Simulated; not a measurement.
# Barriers and T(E) in SiC/AlN/TiC, part 2 of 5

Wanted: barrier heights, local density of states and T(E) for SiC/AlN/TiC. The semiconductor is SiC zinc blende(111), undoped, with its far face capped by hydrogen, and the metal is TiC rock salt(111), with AlN zinc blende(111) between them (whole bilayers). After relaxation the nearest pair at the metal is C–Al at 1.96 Å, along the normal. The common net has a side of 3.104 Å, which strains the semiconductor by +0.2 %, the layer between by -0.2 % and the metal by +1.4 %, against typed lattice constants near PBE's. The first steps treat the bulk crystals alone.

PBE DFT, plane waves, PAW files (the session's first sound run).

So far: The structure; Layer spacing of the electrode, electrode SiC zinc blende(111).

## 3. The strained electrode, electrode TiC rock salt(111)

System of this step: TiC. The structure is trigonal, space group R-3m (No. 166). The conventional cell has a = 3.104 Å, b = 3.104 Å, c = 7.427 Å, α = 90.00°, β = 90.00°, γ = 120.00°. Nearest to Ti lie 6 C at 2.18 Å. Nearest to C lie 6 Ti at 2.18 Å. Farther neighbours are not listed.

The electrode is held to the junction's net and relaxed along the normal; its spacing is used for the ideal lead layers.

File input.yaml:

```yaml
crystal:
  lattice:
    - [3.104, 0.0, 0.0]
    - [-1.552, 2.6881428533, 0.0]
    - [0.0, 0.0, 7.4273746814]
  atoms:
    - { symbol: Ti, position: [0.0, 0.0, 0.0] }
    - { symbol: C, position: [0.3333333333, 0.6666666667, 0.1666666667] }
    - { symbol: Ti, position: [0.6666666667, 0.3333333333, 0.3333333333] }
    - { symbol: C, position: [0.0, 0.0, 0.5] }
    - { symbol: Ti, position: [0.3333333333, 0.6666666667, 0.6666666667] }
    - { symbol: C, position: [0.6666666667, 0.3333333333, 0.8333333333] }
kpoints:
  mp_grid: { grid: [12, 12, 4] }
scf:
  occupations: { method: fermi_dirac, width: 0.1 }
  max_iter: 150
hamiltonian:
  xc: pbe
relax:
  f_tol: 0.01
  max_steps: 40
  cell: { fix: [a, b, angles] }
```

Started as:

```console
dft run input.yaml --threads 4 --pin off --max-ram 16384MiB --backend cpu --events-out ev --progress --plain --runs-dir out
```

Numbers of over 12 decimals in the logs are rounded to 6 here.

The log of the run:

```text
[...]
Crystal: 6 atoms, lattice volume = 61.974 Å³
Basis set: ecut = 420 eV, 1213 PW (Γ), exchange–correlation on 48×48×100 points (8 copies of the dense FFT grid, shifted against one another)
Bands: 30, of which v1, the nominal top of the filled ones, is band 24 counted from 1 (23 counted from 0)
Symmetry: 36 space group operations
[...]
k-points: 69 of 576
[...]
SCF iter   1: F=—  HF=-8256.797784 eV  |F-HF|=—  |Δ(HF+E_count)|=         —  Δρ=3.70e-3  dr2=5.70e-3  ethr=1.77e-3  ⟨swp⟩=4.0  Hψ=7777  notcnv=0
[...]
SCF iter   6: F=-8256.796695 eV  HF=-8256.796695 eV  |F-HF|=1.95e-9  |Δ(HF+E_count)|=   3.11e-9  Δρ=7.54e-6  dr2=2.30e-8  ethr=2.08e-10  ⟨swp⟩=4.0  Hψ=6143  notcnv=0
SCF 1 converged in 6 iterations: F = -8256.796695 eV  dr2 = 2.30e-8
[...]
relax step   1: F+E_penalty+E_count = -8256.79669459 eV  Δ(F+E_penalty+E_count) = +0.000e0 eV  max|allowed force component| = 1.362e-25 eV/Å  Δτ_max = 0.0000 Å  P = -3.761 GPa  Ω = 61.974 Å³  fix = [a, b, alpha, beta, gamma]  reactions: a -6.275, b -6.275 GPa  (6 SCF iters, dr2 threshold 1.00e-7 eV, accepted)
Crystal: 6 atoms, lattice volume = 62.201 Å³
Basis set: ecut = 420 eV, 1237 PW (Γ), exchange–correlation on 48×48×100 points (8 copies of the dense FFT grid, shifted against one another)
[...]
SCF iter   4: F=-8256.796946 eV  HF=-8256.796946 eV  |F-HF|=1.85e-7  |Δ(HF+E_count)|=   1.07e-6  Δρ=3.33e-5  dr2=5.24e-7  ethr=1.25e-9  ⟨swp⟩=3.0  Hψ=7302  notcnv=0
SCF 2 converged in 4 iterations: F = -8256.796946 eV  dr2 = 5.24e-7
relax step   2: F+E_penalty+E_count = -8256.79694581 eV  Δ(F+E_penalty+E_count) = -2.512e-4 eV  max|allowed force component| = 2.177e-25 eV/Å  Δτ_max = 0.0000 Å  P = -4.624 GPa  Ω = 62.201 Å³  energy of the carried Pulay correction = -3.719e-4 eV  fix = [a, b, alpha, beta, gamma]  reactions: a -6.744, b -6.744 GPa  (4 SCF iters, dr2 threshold 6.00e-7 eV, accepted)
Crystal: 6 atoms, lattice volume = 62.148 Å³
[...]
SCF iter   3: F=-8256.797096 eV  HF=-8256.797096 eV  |F-HF|=4.16e-8  |Δ(HF+E_count)|=   1.93e-7  Δρ=2.53e-5  dr2=2.06e-7  ethr=7.67e-10  ⟨swp⟩=4.0  Hψ=6260  notcnv=0
SCF 3 converged in 3 iterations: F = -8256.797096 eV  dr2 = 2.06e-7
relax step   3: F+E_penalty+E_count = -8256.79709629 eV  Δ(F+E_penalty+E_count) = -1.505e-4 eV  max|allowed force component| = 6.064e-26 eV/Å  Δτ_max = 0.0000 Å  P = -4.426 GPa  Ω = 62.148 Å³  energy of the carried Pulay correction = -2.855e-4 eV  fix = [a, b, alpha, beta, gamma]  reactions: a -6.637, b -6.637 GPa  (3 SCF iters, dr2 threshold 3.68e-7 eV, accepted)
[...]
SCF iter   5: F=-8256.797388 eV  HF=-8256.797388 eV  |F-HF|=1.55e-10  |Δ(HF+E_count)|=  1.06e-10  Δρ=3.99e-7  dr2=4.56e-11  ethr=1.00e-12  ⟨swp⟩=4.1  Hψ=6477  notcnv=0
SCF 4 converged in 5 iterations: F = -8256.797388 eV  dr2 = 4.56e-11
relax step   4: F+E_penalty+E_count = -8256.79738778 eV  Δ(F+E_penalty+E_count) = -2.915e-4 eV  max|allowed force component| = 2.971e-26 eV/Å  Δτ_max = 0.0000 Å  P = -4.420 GPa  Ω = 62.148 Å³  fix = [a, b, alpha, beta, gamma]  reactions: a -6.634, b -6.634 GPa  stress off target by 8.68e-3 GPa on what of the cell is left free  SCF on the basis re-selected at this cell (its energy is not comparable with the rows above)  (5 SCF iters)
[...]
SCF converged after 5 iterations
Free energy (F): -8256.797388 eV
[...]
Internal energy: -8256.766667 eV  (E = F + TS)
E sigma→0 (E₀):  -8256.782027 eV
Entropy (-TS):   -0.030721 eV (-5.120 meV/atom)
Fermi energy:    14.385705 eV
[...]
--- Stress (GPa, compression-positive) ---
       -6.633890      -0.000000      -0.000000
       -0.000000      -6.633890      -0.000000
        0.000000       0.000000       0.008675
  P = ⅓ Tr σ = -4.4197 GPa (-44.197 kbar)
--- Relaxed structure (3 steps of the walk, 3 accepted, 1 SCFs on fresh bases) ---
[...]
cell:  # Å, volume = 62.1485 Å³
    - [3.104000, 0, 0]
    - [-1.552000, 2.688143, 0]
    - [0, 0, 7.448288]
  atoms:
    - { symbol: Ti, position: [0, 0, 0] }
    - { symbol: C, position: [0.333333, 0.666667, 0.166667] }
    - { symbol: Ti, position: [0.666667, 0.333333, 0.333333] }
    - { symbol: C, position: [0, 0, 0.500000] }
    - { symbol: Ti, position: [0.333333, 0.666667, 0.666667] }
    - { symbol: C, position: [0.666667, 0.333333, 0.833333] }
```

Wall time 5 s (4 threads of Arm Neoverse V2, shared host); peak memory 0.43 GiB.

Relaxation path:

| step | energy less that of the first step (eV) | largest force component (eV/Å) | pressure (GPa) | volume (Å³) |
| --- | --- | --- | --- | --- |
| 1 | 0.0000 | 0.0000 | -3.76 | 61.97 |
| 2 | -0.0003 | 0.0000 | -4.62 | 62.20 |
| 3 | -0.0004 | 0.0000 | -4.43 | 62.15 |
| 4* | -0.0007 | 0.0000 | -4.42 | 62.15 |

Relaxation steps marked * repeat the geometry before them on a plane-wave basis chosen anew for their cell, so energy and pressure can jump there.

Forces are held to the 36 operations that the run works with; a distortion that breaks them can't arise in this run.

| conventional cell, symmetrised | before | after | change |
| --- | --- | --- | --- |
| a (Å) | 3.104 | 3.104 | -0.0 % |
| b (Å) | 3.104 | 3.104 | -0.0 % |
| c (Å) | 7.427 | 7.448 | +0.3 % |
| volume (Å³/atom) | 10.33 | 10.36 | +0.3 % |

Final coordinates:

```xyz
6
Lattice="3.1040 0.0000 0.0000 -1.5520 2.6881 0.0000 0.0000 0.0000 7.4483" Properties=species:S:1:pos:R:3 pbc="T T T"
Ti    0.0000    0.0000    0.0000
C     0.0000    1.7921    1.2414
Ti    1.5520    0.8960    2.4828
C     0.0000    0.0000    3.7241
Ti    0.0000    1.7921    4.9655
C     1.5520    0.8960    6.2069
```

This step gave:

```yaml
free_energy: -8256.7974 eV
fermi_energy: 14.39 eV
pressure: -4.420 GPa
```

## 4. Relaxation

System of this step: SiC/AlN/TiC. The cell holds 18 atoms: 6 C, 3 Si, 3 N, 3 Al, 2 Ti and 1 H. Its edges and angles: a = 3.104 Å, b = 3.104 Å, c = 36.248 Å, α = 90.0°, β = 90.0°, γ = 120.0°. Vacuum lies along c.

The bonds at the contact set its dipole, and with it the barrier heights, so the interface is relaxed first in a short slab. The dipole correction removes the field between the unlike outer faces.

File input.yaml:

```yaml
crystal:
  lattice:
    - [3.104, 0.0, 0.0]
    - [-1.552, 2.6881428533, 0.0]
    - [0.0, 0.0, 36.2476489166]
  atoms:
    - { symbol: C, position: [0.0, 0.0, 0.2207039695] }
    - { symbol: Si, position: [0.33333333, 0.66666667, 0.2381179702] }
    - { symbol: C, position: [0.33333333, 0.66666667, 0.2903599722] }
    - { symbol: Si, position: [0.66666667, 0.33333333, 0.3077739729] }
    - { symbol: C, position: [0.66666667, 0.33333333, 0.360015975] }
    - { symbol: Si, position: [0.0, 0.0, 0.3774299757] }
    - { symbol: "N", position: [0.0, 0.0, 0.4290195286] }
    - { symbol: Al, position: [0.33333333, 0.66666667, 0.4465689167] }
    - { symbol: "N", position: [0.33333333, 0.66666667, 0.4992170812] }
    - { symbol: Al, position: [0.66666667, 0.33333333, 0.5167664694] }
    - { symbol: "N", position: [0.66666667, 0.33333333, 0.5694146338] }
    - { symbol: Al, position: [0.0, 0.0, 0.586964022] }
    - { symbol: C, position: [0.0, 0.0, 0.6426917743] }
    - { symbol: Ti, position: [0.33333333, 0.66666667, 0.6768428383] }
    - { symbol: C, position: [0.66666667, 0.33333333, 0.7109939024] }
    - { symbol: Ti, position: [0.0, 0.0, 0.7451449665] }
    - { symbol: C, position: [0.33333333, 0.66666667, 0.7792960305] }
    - { symbol: H, position: [0.0, 0.0, 0.1903571737] }
kpoints:
  mp_grid: { grid: [8, 8, 1] }
scf:
  occupations: { method: fermi_dirac, width: 0.1 }
  max_iter: 150
hamiltonian:
  xc: pbe
efield:
  axis: 3
  dipole_correction: true
relax:
  f_tol: 0.04
  max_steps: 60
output:
  forces: true
```

The log of the run:

```text
[...]
Crystal: 18 atoms, lattice volume = 302.450 Å³
Basis set: ecut = 420 eV, 5881 PW (Γ), exchange–correlation on 48×48×486 points (8 copies of the dense FFT grid, shifted against one another)
Bands: 61, of which v1, the nominal top of the filled ones, is band 43 counted from 1 (42 counted from 0)
Symmetry: 6 space group operations
[...]
k-points: 10 of 64 (time reversal used)
[...]
SCF iter   1: F=—  HF=-11199.038764 eV  |F-HF|=—  |Δ(HF+E_count)|=         —  Δρ=6.56e-3  dr2=4.04e0  ethr=1.77e-3  p=-0.176 e·Å  D=-1.05e-1 V/Å  ΔV_dip=3.82 eV  dr2_dipole=2.51e0  V_vac-E_F(+/−)=6.78/2.97 eV  ⟨swp⟩=10.8  Hψ=3571  notcnv=0  defer=24
efield: sawtooth ramp at fractional position 0.9348 (placed from the atoms, in the widest stretch of the axis that holds none; the zero of the levels goes with the place), width 0.1000; the density the first Hamiltonian is built on has a dipole p = -0.176 e·Å; the dipole correction subtracts the counter field D = -1.05e-1 V/Å, which shifts the + side's vacuum level by +3.82 eV against the − side's; the planar-averaged density in the ramp window peaks in size at 8.9e-5 e/Å³
[...]
SCF iter   2: F=—  HF=-11365.452066 eV  |F-HF|=—  |Δ(HF+E_count)|=    1.66e2  Δρ=2.43e-1  dr2=2.52e4  ethr=1.77e-3  p=-0.863 e·Å  D=-5.16e-1 V/Å  ΔV_dip=18.71 eV  dr2_dipole=2.55e4  V_vac-E_F(+/−)=14.70/-4.01 eV  ⟨swp⟩=20.6  Hψ=6615  notcnv=0  defer=90  recentre
[...]
SCF iter  15: F=-11198.859949 eV  HF=-11198.859978 eV  |F-HF|=2.82e-5  |Δ(HF+E_count)|=   4.67e-7  Δρ=1.38e-5  dr2=1.67e-5  ethr=4.71e-8  p=-0.206 e·Å  D=-1.23e-1 V/Å  ΔV_dip=4.47 eV  dr2_dipole=1.22e-5  V_vac-E_F(+/−)=6.67/2.21 eV  ⟨swp⟩=2.0  Hψ=1513  notcnv=0
SCF 1 converged in 15 iterations: F = -11198.859949 eV  dr2 = 1.67e-5
[...]
relax step   1: F+E_penalty+E_count = -11198.85994946 eV  Δ(F+E_penalty+E_count) = +0.000e0 eV  max|allowed force component| = 1.734e0 eV/Å  Δτ_max = 0.0000 Å  (15 SCF iters, dr2 threshold 4.00e-5 eV, accepted)
[...]
SCF iter   1: F=—  HF=-11199.329061 eV  |F-HF|=—  |Δ(HF+E_count)|=         —  Δρ=1.18e-2  dr2=7.69e-1  ethr=9.00e-4  p=-0.206 e·Å  D=-1.23e-1 V/Å  ΔV_dip=4.47 eV  dr2_dipole=6.33e-2  V_vac-E_F(+/−)=6.86/2.39 eV  ⟨swp⟩=1.6  Hψ=2294  notcnv=0  defer=46
efield: sawtooth ramp at fractional position 0.9348 (handed on by an earlier solve), width 0.1000; the density the first Hamiltonian is built on has a dipole p = -0.206 e·Å; the dipole correction subtracts the counter field D = -1.23e-1 V/Å, which shifts the + side's vacuum level by +4.47 eV against the − side's; the planar-averaged density in the ramp window peaks in size at 2.7e-6 e/Å³
[...]
SCF iter   2: F=—  HF=-11199.361559 eV  |F-HF|=—  |Δ(HF+E_count)|=   3.25e-2  Δρ=8.36e-3  dr2=1.77e0  ethr=9.00e-4  p=-0.290 e·Å  D=-1.74e-1 V/Å  ΔV_dip=6.29 eV  dr2_dipole=2.42e0  V_vac-E_F(+/−)=6.67/0.38 eV  ⟨swp⟩=5.9  Hψ=1806  notcnv=0  defer=63  recentre
[...]
SCF iter   7: F=-11199.208387 eV  HF=-11199.208408 eV  |F-HF|=2.13e-5  |Δ(HF+E_count)|=   1.93e-5  Δρ=8.29e-5  dr2=2.79e-5  ethr=1.18e-7  p=-0.216 e·Å  D=-1.29e-1 V/Å  ΔV_dip=4.68 eV  dr2_dipole=1.00e-5  V_vac-E_F(+/−)=6.69/2.01 eV  ⟨swp⟩=4.0  Hψ=2424  notcnv=0
SCF 2 converged in 7 iterations: F = -11199.208387 eV  dr2 = 2.79e-5
relax step   2: F+E_penalty+E_count = -11199.20838710 eV  Δ(F+E_penalty+E_count) = -3.484e-1 eV  max|allowed force component| = 8.934e-1 eV/Å  Δτ_max = 0.1484 Å  (7 SCF iters, dr2 threshold 1.00e-4 eV, accepted)
SCF iter   1: F=—  HF=-11199.482704 eV  |F-HF|=—  |Δ(HF+E_count)|=         —  Δρ=1.54e-2  dr2=3.06e0  ethr=3.10e-3  p=-0.216 e·Å  D=-1.29e-1 V/Å  ΔV_dip=4.68 eV  dr2_dipole=2.35e-1  V_vac-E_F(+/−)=6.83/2.14 eV  ⟨swp⟩=5.3  Hψ=1822  notcnv=0  defer=37
[...]
SCF iter   7: F=-11199.317529 eV  HF=-11199.317533 eV  |F-HF|=4.26e-6  |Δ(HF+E_count)|=   7.05e-6  Δρ=4.97e-5  dr2=1.31e-5  ethr=5.87e-8  p=-0.218 e·Å  D=-1.31e-1 V/Å  ΔV_dip=4.73 eV  dr2_dipole=5.88e-7  V_vac-E_F(+/−)=6.71/1.98 eV  ⟨swp⟩=3.9  Hψ=2338  notcnv=0
SCF 3 converged in 7 iterations: F = -11199.317529 eV  dr2 = 1.31e-5
relax step   3: F+E_penalty+E_count = -11199.31752911 eV  Δ(F+E_penalty+E_count) = -1.091e-1 eV  max|allowed force component| = 3.633e-1 eV/Å  Δτ_max = 0.1868 Å  (7 SCF iters, dr2 threshold 4.99e-5 eV, accepted)
[...]
relax step   4: F+E_penalty+E_count = -11199.33106864 eV  Δ(F+E_penalty+E_count) = -1.354e-2 eV  max|allowed force component| = 2.767e-1 eV/Å  Δτ_max = 0.0728 Å  (6 SCF iters, dr2 threshold 2.18e-5 eV, accepted)
[...]
relax step   5: F+E_penalty+E_count = -11199.33447339 eV  Δ(F+E_penalty+E_count) = -3.405e-3 eV  max|allowed force component| = 8.424e-2 eV/Å  Δτ_max = 0.0205 Å  (6 SCF iters, dr2 threshold 1.27e-5 eV, accepted)
[...]
relax step   6: F+E_penalty+E_count = -11199.33463199 eV  Δ(F+E_penalty+E_count) = -1.586e-4 eV  max|allowed force component| = 7.382e-2 eV/Å  Δτ_max = 0.0118 Å  (7 SCF iters, accepted)
SCF iter   1: F=—  HF=-11199.334318 eV  |F-HF|=—  |Δ(HF+E_count)|=         —  Δρ=3.23e-4  dr2=8.40e-4  ethr=5.48e-5  p=-0.213 e·Å  D=-1.28e-1 V/Å  ΔV_dip=4.63 eV  dr2_dipole=1.95e-6  V_vac-E_F(+/−)=6.66/2.04 eV  ⟨swp⟩=1.2  Hψ=806  notcnv=0  defer=50
[...]
SCF iter   6: F=-11199.334826 eV  HF=-11199.334826 eV  |F-HF|=5.25e-8  |Δ(HF+E_count)|=   1.19e-7  Δρ=4.19e-6  dr2=5.99e-8  ethr=1.18e-10  p=-0.213 e·Å  D=-1.28e-1 V/Å  ΔV_dip=4.62 eV  dr2_dipole=1.62e-8  V_vac-E_F(+/−)=6.66/2.04 eV  ⟨swp⟩=4.0  Hψ=2549  notcnv=0
SCF 7 converged in 6 iterations: F = -11199.334826 eV  dr2 = 5.99e-8
relax step   7: F+E_penalty+E_count = -11199.33482633 eV  Δ(F+E_penalty+E_count) = -1.943e-4 eV  max|allowed force component| = 1.109e-2 eV/Å  Δτ_max = 0.0042 Å  (6 SCF iters, accepted)
NSCF: frozen V_eff on 10 k-points
the band table was solved once a step of the walk had ended and its energy, with any forces and stress, was formed, with the checks that follow a solve (4373 applications of the Hamiltonian). They found nothing against the state; the energy, forces and stress were not computed again (output.eigenvalues in the input reference)
SCF converged after 6 iterations
Free energy (F): -11199.334826 eV
[...]
Internal energy: -11199.234066 eV  (E = F + TS)
E sigma→0 (E₀):  -11199.284446 eV
Entropy (-TS):   -0.100761 eV (-5.598 meV/atom)
Fermi energy:    4.717926 eV
Dipole field:    D = -0.127714 V/Å  (p = -0.213467 e·Å, saw-weighted, corrected)
Work function:   Φ+ = 6.6665 eV   Φ− = 2.0371 eV
Levels:          The Fermi level and band energies are counted from a zero that moves with the ramp; work functions are not
[...]
--- Forces (eV/Å), atoms counted from 1 ---
  atom   1  C      0.00000000    -0.00000000     0.00063864
  atom   2  Si     0.00000000     0.00000000    -0.00017480
  atom   3  C      0.00000000    -0.00000000    -0.00120571
  atom   4  Si     0.00000000     0.00000000     0.00118252
  atom   5  C      0.00000000    -0.00000000    -0.00255706
  atom   6  Si     0.00000000     0.00000000     0.00272288
  atom   7  N      0.00000000    -0.00000000    -0.00314573
  atom   8  Al     0.00000000     0.00000000     0.00369496
  atom   9  N      0.00000000    -0.00000000    -0.00070448
  atom  10  Al     0.00000000     0.00000000     0.00112251
  atom  11  N     -0.00000000    -0.00000000     0.00151317
  atom  12  Al     0.00000000     0.00000000     0.00310297
  atom  13  C      0.00000000    -0.00000000    -0.01108066
  atom  14  Ti     0.00000000     0.00000000     0.00644247
  atom  15  C      0.00000000    -0.00000000    -0.00270493
  atom  16  Ti     0.00000000    -0.00000000     0.00096441
  atom  17  C      0.00000000    -0.00000000     0.00055653
  atom  18  H      0.00000000     0.00000000    -0.00018641
  max |Σ_I F_I| component: 1.81e-4 eV/Å
--- Band table (eV; the first three rows and the last of 10) ---
  k-point 0: bands = [... 39 lower, 3.8618, 3.8618, 5.8372, 6.0287, 6.5683, 6.5688, 6.5688, 6.7779, ... 14 higher]
  k-point 1: bands = [... 39 lower, 3.4048, 3.9620, 5.1456, 5.5811, 6.2697, 6.3084, 6.9676, 7.1485, ... 14 higher]
  k-point 2: bands = [... 39 lower, 3.3787, 3.8815, 4.0989, 5.0311, 5.6159, 6.2562, 6.8261, 6.9395, ... 14 higher]
  k-point 9: bands = [... 39 lower, 2.9214, 3.1232, 3.8445, 4.3114, 4.9365, 6.3890, 7.2478, 7.3748, ... 14 higher]
--- Relaxed structure (7 steps of the walk, 7 accepted, 0 SCFs on fresh bases) ---
  F+E_penalty+E_count = -11199.33482633 eV   max|allowed force component| = 1.109e-2 eV/Å
  atoms:
    - { symbol: C, position: [1.4391779952674507e-17, -1.8046835067145712e-17, 0.223658] }
    - { symbol: Si, position: [0.333333, 0.666667, 0.240016] }
    - { symbol: C, position: [0.333333, 0.666667, 0.292381] }
    - { symbol: Si, position: [0.666667, 0.333333, 0.309502] }
    - { symbol: C, position: [0.666667, 0.333333, 0.362159] }
    - { symbol: Si, position: [1.439177995267461e-17, -1.8046835067145506e-17, 0.378723] }
    - { symbol: N, position: [1.4391779952674174e-17, -1.8046835067145706e-17, 0.428264] }
    - { symbol: Al, position: [0.333333, 0.666667, 0.447721] }
    - { symbol: N, position: [0.333333, 0.666667, 0.498703] }
    - { symbol: Al, position: [0.666667, 0.333333, 0.518311] }
    - { symbol: N, position: [0.666667, 0.333333, 0.569296] }
    - { symbol: Al, position: [1.439177995267508e-17, -1.8046835067144227e-17, 0.588934] }
    - { symbol: C, position: [1.439177995267495e-17, -1.8046835067144825e-17, 0.642989] }
    - { symbol: Ti, position: [0.333333, 0.666667, 0.671323] }
    - { symbol: C, position: [0.666667, 0.333333, 0.708673] }
    - { symbol: Ti, position: [1.4391779952671e-17, -1.804683506715272e-17, 0.742192] }
    - { symbol: C, position: [0.333333, 0.666667, 0.771692] }
    - { symbol: H, position: [1.4391779952674763e-17, -1.8046835067145703e-17, 0.193141] }
```

Run time: 34 s. Hardware: 4 threads; peak memory 0.81 GiB.

This run has no spin polarisation although its electron count is odd.

Step by step:

| step | energy less that of the first step (eV) | largest force component (eV/Å) |
| --- | --- | --- |
| 1 | 0.0000 | 1.7336 |
| 2 | -0.3484 | 0.8934 |
| 3 | -0.4576 | 0.3633 |
| 4 | -0.4711 | 0.2767 |
| 5 | -0.4745 | 0.0842 |
| 6 | -0.4747 | 0.0738 |
| 7 | -0.4749 | 0.0111 |

The run keeps the 6 symmetry operations that it works with, so distortions that break them were not tested.

The atoms that moved most (Å):

| atom | dx | dy | dz | length |
| --- | --- | --- | --- | --- |
| C17 | 0.000 | 0.000 | -0.276 | 0.276 |
| Ti14 | 0.000 | 0.000 | -0.200 | 0.200 |
| C1 | 0.000 | 0.000 | 0.107 | 0.107 |
| Ti16 | 0.000 | 0.000 | -0.107 | 0.107 |
| H18 | 0.000 | 0.000 | 0.101 | 0.101 |
| C15 | 0.000 | 0.000 | -0.084 | 0.084 |
| C5 | 0.000 | 0.000 | 0.078 | 0.078 |
| C3 | 0.000 | 0.000 | 0.073 | 0.073 |

Numbers from this step:

| Item | Value |
| --- | --- |
| free energy | -11199.3348 eV |
| Fermi energy | 4.718 eV |
| work function, upper face | 6.666 eV |
| work function, lower face | 2.037 eV |
| dipole moment | -0.2135 e·Å |
| dipole field | -0.1277 V/Å |

The largest force component on a free atom ends at 0.011 eV/Å. The work functions of the outer faces are 2.04 and 6.67 eV.

(Part 2 of 5 ends here.)

[Logs are printed without paths, hosts, clocks, repeated set-up lines and the standing remarks that a program may print on its own settings, such as how far it seeks lower states.]

[Hosts, paths, dates, database ids (printed as entryN), source tags and the programs' standing remarks are cut or masked in the printed files.]
